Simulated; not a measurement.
# The stack of 1T-SnS2 under 1T-CoBrI, upper layer turned by 180° between two gates, part 2 of 3

Aim: screening and gap of the neutral stack of 1T-SnS2 under 1T-CoBrI, upper layer turned by 180° between oppositely charged gates.

Plane-wave DFT, PBEsol-D3(BJ), built-in PAW.

So far. Step 2 (Relaxation): The lattice constant a goes from 3.690 to 3.626 Å.

## Step 3: Gated layer, displacement field 0

The slab is cut off from its images along the normal. Two sheets of opposite charge stand for the gates, so the stack stays neutral in a displacement field; barriers ahead of the sheets keep electrons from leaking to them. The uncharged case sets the zero.

File input.yaml:

```yaml
crystal:
  lattice:
    - [3.6263759321, 0.0, 0.0]
    - [-1.8131879661, 3.1405336809, 0.0]
    - [0.0, 0.0, 46.2159855575]
  atoms:
    - { symbol: S, position: [0.6666666667, 0.3333333333, 0.4067856559], spin: 0.01 }
    - { symbol: Sn, position: [0.0, 0.0, 0.4386540455], spin: 0.01 }
    - { symbol: S, position: [0.3333333333, 0.6666666667, 0.4709346503], spin: 0.01 }
    - { symbol: I, position: [0.6666666667, 0.3333333333, 0.5336251404], spin: 0.01 }
    - { symbol: Co, position: [0.3333333333, 0.6666666667, 0.5646461031], spin: 0.82 }
    - { symbol: Br, position: [0.0, 0.0, 0.5932143441], spin: 0.04 }
  periodic: [true, true, false]
  symmetry: { detect: true }
magnetization:
  spin_polarized: true
kpoints:
  mp_grid: { grid: [24, 24, 1] }
  band_path:
    path: [[0, 0, 0], [0.5, 0, 0], [0.33333333, 0.33333333, 0], [0, 0, 0]]
    npoints: 16
hamiltonian:
  xc: pbesol
  dispersion: d3bj
scf:
  occupations: { method: fermi_dirac, width: 0.02585 }
  convergence: { dr2_threshold: 1.0e-10 }
output:
  forces: true
  eigenvalues: true
  dos: { projected: true, e_range: [-3, 3], de: 0.01 }
  write_potential: true
  write_density: true
  volumetric_format: npy
  elf: true
external_charges:
  - { charge: 0, barrier: 10, axis: 3, height: 29.916, sigma: 0.25 }
  - { charge: 0, barrier: 10, axis: 3, height: 16.3, sigma: 0.25 }
```

Started as:

```bash
$ dft run input.yaml --threads 4 --pin off --max-ram 12288MiB --backend cpu --events-out ev --progress --plain --runs-dir out
```

Numbers of over 12 decimals in the logs are rounded to 6 here.

The program printed:

```text
[...]
Crystal: 6 atoms, lattice volume = 526.343 Å³
Basis set: ecut = 420 eV, 10151 PW (Γ), exchange–correlation on 50×50×640 points (8 copies of the dense FFT grid, shifted against one another)
Bands: 41, of which v1, the nominal top of the filled ones, is band 34 counted from 1 (33 counted from 0)
Symmetry: 6 space group operations
[...]
k-points: 61 of 576 (time reversal used)
[...]
Starting moments: Σ|m| = 0.9 μB on 6 of 6 sites
[...]
SCF iter   1: F=—  HF=-22980.666763 eV  |F-HF|=—  |Δ(HF+E_count)|=         —  Δρ=1.33e-2 (↑1.09e-2 ↓1.33e-2)  dr2=2.97e0  dr2_m=5.37e-2  M=0.924 μB ∫|m|=0.949 μB  β_m=0.30  ethr=3.10e-3  ⟨swp⟩=21.5  Hψ=45880  notcnv=0  defer=1
[...]
SCF iter  13: F=-22984.299409 eV  HF=-22984.299409 eV  |F-HF|=5.89e-10  |Δ(HF+E_count)|=   2.65e-8  Δρ=5.43e-8 (↑5.18e-8 ↓5.43e-8)  dr2=9.27e-11  dr2_m=4.68e-12  M=0.994 μB ∫|m|=1.066 μB  ethr=1.00e-12  ⟨swp⟩=25.0  Hψ=50472  notcnv=0
SCF 1 converged in 13 iterations: F = -22984.299409 eV  dr2 = 9.27e-11
[...]
NSCF: frozen V_eff on 49 k-points
SCF converged after 13 iterations
Magnetization: 0.9935 μB (33.9968 up, 33.0032 down)
Absolute magnetization: 1.0635 μB (∫|ρ↑−ρ↓|, with the PAW one-centre terms)
[...]
Per-site moments (μB) at R_I (Å): [(0.012724, 1.055932), (0.013845, 1.055932), (0.00969327, 1.060473), (0.00872738, 1.046720), (0.818473, 1.021031), (0.035799, 1.021031)]
Free energy (F): -22984.299409 eV
[...]
Internal energy: -22984.293656 eV  (E = F + TS)
E sigma→0 (E₀):  -22984.296533 eV
Entropy (-TS):   -0.005752 eV (-0.959 meV/atom)
Fermi energy:    -4.881784 eV
[...]
--- Forces (eV/Å), atoms and charges each counted from 1 ---
  atom   1  S      0.00000000    -0.00000000     0.08199496
  atom   2  Sn    -0.00000000    -0.00000000     0.01371644
  atom   3  S      0.00000000     0.00000000     0.00459650
  atom   4  I     -0.00000000    -0.00000000    -0.00947812
  atom   5  Co    -0.00000000     0.00000000     0.00206231
  atom   6  Br     0.00000000    -0.00000000    -0.11120352
  external charge   1     0.00000000     0.00000000     0.11514574
  external charge   2     0.00000000     0.00000000    -0.09683751
  max |Σ_I F_I| component, the external charges' with the atoms': 3.20e-6 eV/Å
--- Band table (eV; the first three rows and the last of 122) ---
  k-point 0 ↑: bands = [... 30 lower, -6.4675, -6.4675, -6.0898, -4.2116, -4.2116, -3.7398, -2.6597, -0.9901, ... 3 higher]
  k-point 1 ↑: bands = [... 30 lower, -6.4525, -6.3688, -6.0238, -4.3155, -4.2347, -3.6524, -2.5353, -1.0447, ... 3 higher]
  k-point 2 ↑: bands = [... 30 lower, -6.4455, -6.2198, -5.9152, -4.5616, -4.2975, -3.4727, -2.2337, -1.0945, ... 3 higher]
  k-point 60 ↓: bands = [... 30 lower, -5.8374, -5.5138, -5.4368, -4.5293, -4.0013, -3.7261, -0.7805, -0.3305, ... 3 higher]
```

The job ended after 2.9 min (4 threads of Arm Neoverse V1, shared host; peak memory 2.2 GiB; 11 min of CPU time).

Numbers from this step:

* energy at zero smearing: -22984.2965 eV
* total moment: 0.9935 μB
* site moments: 0.01272, 0.01385, 0.009693, 0.008727, 0.8185, 0.03580 μB
* potential beyond the upper barrier and gate, less the barrier, from the Fermi level: 4.718 eV

Running mean over a fixed 2.7 Å (it still follows the layers) of the planar mean; beyond a gate it holds the 10 eV model barrier. The electron's electrostatic potential energy less the Fermi level by z:

```tsv
z (Å)	electron's electrostatic potential energy less the Fermi level (eV)
4	15.0
5	15.0
6	15.0
7	15.0
8	15.0
9	15.0
10	15.0
11	15.0
12	15.0
13	15.0
14	15.0
15	14.5
16	11.1
17	6.37
18	0.0341
19	-3.33
20	-5.09
21	-4.66
22	-2.43
23	-0.854
24	-1.47
25	-5.46
26	-7.38
27	-7.24
28	-2.80
29	3.97
30	9.93
31	13.6
32	14.7
33	14.7
34	14.7
35	14.7
36	14.7
37	14.7
38	14.7
39	14.7
40	14.7
41	14.7
42	14.7
```

The density of states has structure finer than the step of the table below, so its rows give means over 0.1 eV, whole bins alone (the curve runs from -3 to 1.99 eV). Peaks (eV: height): total -2.20: 11.7, -1.08: 11.0, -0.91: 12.2, -0.71: 11.8, -0.64: 11.6, -0.56: 14.5, 1.15: 13.5; up -2.20: 9.48, -1.96: 6.83, -1.60: 5.72, -1.26: 9.38, -1.08: 8.01, -0.91: 9.14, 0.11: 9.74; down -2.17: 8.12, -0.95: 6.50, -0.71: 11.8, -0.64: 11.6, -0.56: 13.2, -0.46: 5.82, 1.15: 12.6.

Density of states against energy, zero at the Fermi level; means over each step; values in states/eV a cell:

```tsv
energy (eV)	total	up	down
-2.9	2.93	1.36	1.56
-2.8	2.93	1.41	1.52
-2.7	3.02	1.43	1.59
-2.6	3.03	1.54	1.49
-2.5	4.02	2.37	1.64
-2.4	4.98	2.21	2.77
-2.3	3.68	1.71	1.97
-2.2	7.58	4.16	3.43
-2.1	6.21	2.75	3.46
-2.0	6.46	3.56	2.90
-1.9	5.79	2.48	3.31
-1.8	4.36	2.07	2.30
-1.7	4.71	2.86	1.84
-1.6	5.77	4.14	1.62
-1.5	3.47	3.21	0.259
-1.4	2.34	2.34	0
-1.3	3.05	3.05	0.00343
-1.2	5.85	4.58	1.27
-1.1	8.80	6.11	2.69
-1.0	8.71	4.21	4.50
-0.9	4.87	2.69	2.17
-0.8	0.404	0	0.404
-0.7	7.59	0	7.59
-0.6	8.38	0.544	7.84
-0.5	4.30	1.14	3.16
-0.4	1.26	0.967	0.291
-0.3	1.02	1.02	0
-0.2	2.78	2.78	0
-0.1	2.74	2.74	0
0.0	1.78	1.74	0.0424
0.1	4.97	4.62	0.357
0.2	2.11	1.74	0.374
0.3	1.78	1.32	0.465
0.4	3.31	1.06	2.25
0.5	3.09	1.12	1.97
0.6	3.10	0.957	2.15
0.7	2.03	0.671	1.36
0.8	2.95	0.661	2.29
0.9	4.72	0.782	3.94
1.0	3.95	1.17	2.78
1.1	6.57	1.57	5.00
1.2	4.21	0.799	3.41
1.3	1.82	0.704	1.12
1.4	1.32	0.642	0.680
1.5	1.75	0.948	0.802
1.6	0.962	0.288	0.675
1.7	0	0	0
```

Projected DOS per atom over height of the atomic layer and energy from the Fermi level. Layers: S Sn S I Co Br from below.

Ten even steps from '0' (0.00 states/eV) to '9' (7.21 states/eV), each cell a mean:
```
000000
000000
000000
010010
000020
000010
000010
000010
000120
000010
000020
000080
000030
000090
000040
000030
102010
303000
303000
202000
100000
000100
```
Columns: height of the atomic layer (Å) from 18.8 to 27.4 (not evenly spaced); rows upwards: energy from the Fermi level (eV) from -2.98 to 1.97.

Projected DOS per atom, spin up over height of the atomic layer and energy from the Fermi level. Layers: S Sn S I Co Br from below.

Values in states/eV, 22 rows by 6 columns, each cell a mean:
```
0.00 0.00 0.00 0.00 0.00 0.00
0.04 0.06 0.04 0.00 0.00 0.00
0.20 0.31 0.20 0.01 0.00 0.00
0.25 0.34 0.24 0.01 0.01 0.00
0.32 0.41 0.32 0.02 0.02 0.01
0.16 0.21 0.16 0.05 0.05 0.02
0.12 0.17 0.13 0.25 0.30 0.11
0.02 0.02 0.02 0.46 0.60 0.22
0.06 0.07 0.06 0.78 1.56 0.54
0.09 0.11 0.10 0.55 1.26 0.36
0.01 0.01 0.01 0.21 0.58 0.15
0.00 0.00 0.00 0.07 0.27 0.07
0.01 0.00 0.01 0.05 0.89 0.13
0.02 0.00 0.02 0.25 4.35 0.43
0.01 0.00 0.01 0.09 2.69 0.11
0.27 0.01 0.26 0.13 2.84 0.14
0.61 0.02 0.66 0.15 0.86 0.16
1.29 0.04 1.30 0.13 0.15 0.12
1.21 0.07 1.20 0.15 0.19 0.12
0.81 0.08 0.80 0.19 0.20 0.13
0.39 0.08 0.25 0.31 0.16 0.27
0.28 0.08 0.21 0.33 0.18 0.27
```
Columns: height of the atomic layer (Å) from 18.8 to 27.4 (not evenly spaced); rows upwards: energy from the Fermi level (eV) from -2.98 to 1.97.

Projected DOS per atom, spin down over height of the atomic layer and energy from the Fermi level. Layers: S Sn S I Co Br from below.

Ten even steps from '_' (0.00 states/eV) to '@' (5.99 states/eV), each cell a mean:
```
____________
____________
____________
________::__
________--__
________..__
________..__
____________
____________
____________
________..__
________@@__
________::__
________==__
____________
____________
..__..______
::__::______
..__..______
..__..______
____________
____________
```
Columns: height of the atomic layer (Å) from 18.8 to 27.4 (not evenly spaced); rows upwards: energy from the Fermi level (eV) from -2.98 to 1.97.

Deep bands are left out, so band numbers here count from the lowest band kept and differ from the log's. Electronic bands along the path, in eV, zero at the Fermi level; # counts the bands kept:

```tsv
point	up #15	up #16	up #17	up #18	down #14	down #15	down #16	down #17
Γ	-1.21	0.67	0.67	1.14	-1.12	-0.77	1.16	1.35
halfway	-0.92	-0.24	0.30	1.04	-0.63	-0.45	0.61	1.06
M	-1.19	-0.18	0.31	0.40	-0.74	-0.69	0.02	1.12
halfway	-1.12	-0.33	0.09	0.84	-0.70	-0.63	0.48	0.84
K	-1.04	-0.59	-0.06	1.06	-0.63	-0.56	0.35	0.88
halfway	-0.98	-0.28	-0.01	1.37	-0.59	-0.51	0.58	0.86
Γ	-1.21	0.67	0.67	1.14	-1.12	-0.77	1.16	1.35
```

Force by atom:

```tsv
atom	x (eV/Å)	y (eV/Å)	z (eV/Å)	size
S1	0.000	0.000	0.082	0.082
Sn2	0.000	0.000	0.014	0.014
S3	0.000	0.000	0.005	0.005
I4	0.000	0.000	-0.009	0.009
Co5	0.000	0.000	0.002	0.002
Br6	0.000	0.000	-0.111	0.111
```

Spin density in the ca plane at fractional y = 0.000, with atoms of Sn and Br within 0.2 Å of it.

Ten even steps from '0' (-0.86 × 1e-2 e/Å³) to '9' (3.26 × 1e-2 e/Å³), each cell a mean:
```
22221132222223333221248522222222222222222222
22222222222223333211123333322222222222222222
22222222222222332111111222222222222222222222
22222222222222221013211222222222222222222222
22222222222222221014311222222222222222222222
22222222222222332112211122222222222222222222
22222222222222333211112233222222222222222222
22222222222223333221235433222222222222222222
22210132222223333222259512222222222222222222
```
Columns run along c (16.0 Å, from fractional 0.41 to 0.75 of the cell), rows up along a (3.6 Å). Atoms in or near the plane, at fractional coordinates: Sn at (0.44, 0.00), Br at (0.59, 0.00).

Valence density in the ca plane at fractional y = 0.000, with atoms of Sn and Br within 0.2 Å of it. It is the smooth field of the valence electrons, not physical close to the nuclei.

Ten steps, logarithmic in the rise over the least value, from '0' (0 e/Å³) to '9' (14 e/Å³), each cell a mean:
```
12589852100000000001134434420000000000000000
12356532110000011111123444310000000000000000
22222222211000122222222332100000000000000000
22211122221101223332221111000000000000000000
22211122221101233332221110000000000000000000
22222222221001123322222221100000000000000000
12234322111000112211123333210000000000000000
12467642100000001111134444320000000000000000
12589852100000000001134324421000000000000000
```
Columns run along c (16.0 Å, from fractional 0.41 to 0.75 of the cell), rows up along a (3.6 Å). Atoms in or near the plane, at fractional coordinates: Sn at (0.44, 0.00), Br at (0.59, 0.00).

Electrostatic potential energy in the ca plane at fractional y = 0.000, with atoms of Sn and Br within 0.2 Å of it. With pseudopotentials it is smooth inside the atoms' cores, unlike the true potential.

Ten even steps from '0' (-40 eV) to '9' (10 eV), each cell a mean:
```
77776438973577777777777775000047778999999999
77777633434677777777777776310367788999999999
77777665456677777776666777666677788999999999
77766676667666777765556666777777788999999999
77766677777666777765456666777777788999999999
77776666666667777766556666777777788999999999
77777653345677777777667776643577788999999999
77777535753677777777777775100157778999999999
77776449993577777777777774000037778999999999
```
Columns run along c (16.0 Å, from fractional 0.38 to 0.72 of the cell; values clipped at the 3rd and 97th percentile), rows up along a (3.6 Å). Atoms in or near the plane, at fractional coordinates: Sn at (0.44, 0.00), Br at (0.59, 0.00).

There is no gap.

## Step 4: Gated layer, displacement field 0.905 V/nm

Edit input.yaml of step 3 so:

```diff
@@ -30,3 +30,2 @@
   eigenvalues: true
-  dos: { projected: true, e_range: [-3, 3], de: 0.01 }
   write_potential: true
@@ -34,5 +33,6 @@
   volumetric_format: npy
-  elf: true
 external_charges:
   - { charge: 0, barrier: 10, axis: 3, height: 29.916, sigma: 0.25 }
+  - { charge: -0.005694, axis: 3, height: 31.416, sigma: 0.33 }
   - { charge: 0, barrier: 10, axis: 3, height: 16.3, sigma: 0.25 }
+  - { charge: 0.005694, axis: 3, height: 14.8, sigma: 0.33 }
```

The program printed:

```text
[...]
Crystal: 6 atoms, lattice volume = 526.343 Å³
Basis set: ecut = 420 eV, 10151 PW (Γ), exchange–correlation on 50×50×640 points (8 copies of the dense FFT grid, shifted against one another)
Bands: 41, of which v1, the nominal top of the filled ones, is band 34 counted from 1 (33 counted from 0)
Symmetry: 6 space group operations
[...]
k-points: 61 of 576 (time reversal used)
[...]
Starting moments: Σ|m| = 0.9 μB on 6 of 6 sites
[...]
SCF iter   1: F=—  HF=-22980.672015 eV  |F-HF|=—  |Δ(HF+E_count)|=         —  Δρ=1.34e-2 (↑1.08e-2 ↓1.34e-2)  dr2=2.95e0  dr2_m=5.24e-2  M=0.919 μB ∫|m|=0.944 μB  β_m=0.30  ethr=3.10e-3  ⟨swp⟩=21.8  Hψ=46502  notcnv=0
[...]
SCF iter  14: F=-22984.299723 eV  HF=-22984.299723 eV  |F-HF|=1.82e-10  |Δ(HF+E_count)|=   7.75e-9  Δρ=2.25e-8 (↑2.25e-8 ↓2.19e-8)  dr2=1.55e-11  dr2_m=2.29e-13  M=0.990 μB ∫|m|=1.063 μB  ethr=1.00e-12  ⟨swp⟩=25.1  Hψ=43187  notcnv=0
SCF 1 converged in 14 iterations: F = -22984.299723 eV  dr2 = 1.55e-11
[...]
SCF converged after 14 iterations
Magnetization: 0.9900 μB (33.9950 up, 33.0050 down)
Absolute magnetization: 1.0600 μB (∫|ρ↑−ρ↓|, with the PAW one-centre terms)
[...]
Per-site moments (μB) at R_I (Å): [(0.013021, 1.055932), (0.014175, 1.055932), (0.00996316, 1.060473), (0.00846972, 1.046720), (0.814264, 1.021031), (0.035647, 1.021031)]
Free energy (F): -22984.299723 eV
[...]
Internal energy: -22984.293999 eV  (E = F + TS)
E sigma→0 (E₀):  -22984.296861 eV
Entropy (-TS):   -0.005724 eV (-0.954 meV/atom)
Fermi energy:    -4.875195 eV
[...]
--- Forces (eV/Å), atoms and charges each counted from 1 ---
  atom   1  S      0.00000000    -0.00000000     0.07093740
  atom   2  Sn    -0.00000000     0.00000000     0.03131377
  atom   3  S     -0.00000000     0.00000000     0.00052709
  atom   4  I     -0.00000000    -0.00000000    -0.00715711
  atom   5  Co    -0.00000000     0.00000000     0.00827146
  atom   6  Br     0.00000000    -0.00000000    -0.11740117
  external charge   1     0.00000000     0.00000000     0.11259071
  external charge   2     0.00000000     0.00000000    -0.00025811
  external charge   3     0.00000000     0.00000000    -0.09908079
  external charge   4     0.00000000     0.00000000     0.00025709
  max |Σ_I F_I| component, the external charges' with the atoms': 3.47e-7 eV/Å
--- Band table (eV; the first three rows and the last of 122) ---
  k-point 0 ↑: bands = [... 30 lower, -6.4639, -6.4639, -6.0833, -4.2047, -4.2047, -3.7495, -2.6672, -0.9970, ... 3 higher]
  k-point 1 ↑: bands = [... 30 lower, -6.4457, -6.3613, -6.0169, -4.3086, -4.2277, -3.6618, -2.5427, -1.0500, ... 3 higher]
  k-point 2 ↑: bands = [... 30 lower, -6.4390, -6.2120, -5.9080, -4.5546, -4.2904, -3.4817, -2.2412, -1.1012, ... 3 higher]
  k-point 60 ↓: bands = [... 30 lower, -5.8335, -5.5105, -5.4326, -4.5283, -3.9969, -3.7334, -0.7874, -0.3389, ... 3 higher]
```

Elapsed: 2.9 min, on 4 threads; peak memory 2.2 GiB.

Numbers from this step:

| Item | Value |
| --- | --- |
| energy at zero smearing | -22984.2969 eV |
| total moment | 0.9900 μB |
| site moments | 0.01302, 0.01417, 0.009963, 0.008470, 0.8143, 0.03565 μB |
| potential beyond the upper barrier and gate, less the barrier, from the Fermi level | 5.001 eV |

Deep bands are left out, so band numbers here count from the lowest band kept and differ from the log's. The electronic bands at the labelled points (eV, zero at the Fermi level; # counts the bands kept):

```tsv
point	up #15	up #16	up #17	up #18	down #14	down #15	down #16	down #17
Γ	-1.21	0.67	0.67	1.13	-1.12	-0.77	1.14	1.35
halfway	-0.92	-0.24	0.30	1.02	-0.64	-0.45	0.61	1.05
M	-1.19	-0.18	0.31	0.39	-0.74	-0.69	0.01	1.11
halfway	-1.12	-0.33	0.09	0.83	-0.71	-0.63	0.47	0.84
K	-1.04	-0.59	-0.06	1.05	-0.64	-0.56	0.35	0.88
halfway	-0.98	-0.28	-0.01	1.36	-0.59	-0.51	0.57	0.86
Γ	-1.21	0.67	0.67	1.13	-1.12	-0.77	1.14	1.35
```

Force by atom:

```tsv
atom	x (eV/Å)	y (eV/Å)	z (eV/Å)	size
S1	0.000	0.000	0.071	0.071
Sn2	0.000	0.000	0.031	0.031
S3	0.000	0.000	0.001	0.001
I4	0.000	0.000	-0.007	0.007
Co5	0.000	0.000	0.008	0.008
Br6	0.000	0.000	-0.117	0.117
```

There is no gap.

Of the bands kept, 2 cross the Fermi level on this path, both spins counted.

## Step 5: Gated layer, displacement field 1.81 V/nm

Edit input.yaml of step 4 so:

```diff
@@ -35,4 +35,4 @@
   - { charge: 0, barrier: 10, axis: 3, height: 29.916, sigma: 0.25 }
-  - { charge: -0.005694, axis: 3, height: 31.416, sigma: 0.33 }
+  - { charge: -0.011389, axis: 3, height: 31.416, sigma: 0.33 }
   - { charge: 0, barrier: 10, axis: 3, height: 16.3, sigma: 0.25 }
-  - { charge: 0.005694, axis: 3, height: 14.8, sigma: 0.33 }
+  - { charge: 0.011389, axis: 3, height: 14.8, sigma: 0.33 }
```

The program printed:

```text
[...]
Crystal: 6 atoms, lattice volume = 526.343 Å³
Basis set: ecut = 420 eV, 10151 PW (Γ), exchange–correlation on 50×50×640 points (8 copies of the dense FFT grid, shifted against one another)
Bands: 41, of which v1, the nominal top of the filled ones, is band 34 counted from 1 (33 counted from 0)
Symmetry: 6 space group operations
[...]
k-point 0 ↑: bands = [... 30 lower, -6.4598, -6.4598, -6.0779, -4.1989, -4.1989, -3.7590, -2.6742, -1.0035, ... 3 higher]
  k-point 1 ↑: bands = [... 30 lower, -6.4399, -6.3549, -6.0112, -4.3029, -4.2219, -3.6710, -2.5498, -1.0554, ... 3 higher]
  k-point 2 ↑: bands = [... 30 lower, -6.4336, -6.2053, -5.9020, -4.5487, -4.2845, -3.4905, -2.2484, -1.1078, ... 3 higher]
  k-point 60 ↓: bands = [... 30 lower, -5.8310, -5.5085, -5.4299, -4.5286, -3.9939, -3.7408, -0.7948, -0.3473, ... 3 higher]
[key lines of the parts left out:]
SCF converged after 14 iterations
Magnetization: 0.9857 μB (33.9928 up, 33.0072 down)
Free energy (F): -22984.296938 eV
Fermi energy:    -4.869845 eV
```

It took 2.9 min on 4 threads; peak memory 2.2 GiB; 12 min of CPU time.

Deep bands are left out, so band numbers here count from the lowest band kept and differ from the log's. The electronic bands at the labelled points (eV, zero at the Fermi level; # counts the bands kept):

```tsv
point	up #15	up #16	up #17	up #18	down #14	down #15	down #16	down #17
Γ	-1.21	0.67	0.67	1.11	-1.13	-0.77	1.13	1.34
halfway	-0.92	-0.24	0.30	1.01	-0.64	-0.46	0.61	1.04
M	-1.19	-0.19	0.31	0.39	-0.74	-0.69	-0.01	1.11
halfway	-1.12	-0.33	0.09	0.82	-0.71	-0.64	0.47	0.83
K	-1.04	-0.59	-0.06	1.03	-0.64	-0.56	0.34	0.88
halfway	-0.98	-0.28	0.00	1.34	-0.59	-0.51	0.57	0.86
Γ	-1.21	0.67	0.67	1.11	-1.13	-0.77	1.13	1.34
```

There is no gap.

Of the bands kept, 3 cross the Fermi level on this path, both spins counted.

(Part 2 of 3 ends here.)

[Logs are printed without paths, hosts, clocks, repeated set-up lines and the standing remarks that a program may print on its own settings, such as how far it seeks lower states.]

[Hosts, paths, dates, database ids (printed as entryN), source tags and the programs' standing remarks are cut or masked in the printed files.]

[Maps of the electrostatic potential energy from the program leave out the sawtooth potential of an applied field or a dipole correction, so their vacuum need not be flat; planar profiles and work functions include it.]

[The density of states shown here was stored with 400 of the rows of the run's finer table, so its peaks can read low, often by over a quarter, or be missed, and its means over a window can be off by a tenth or more.]
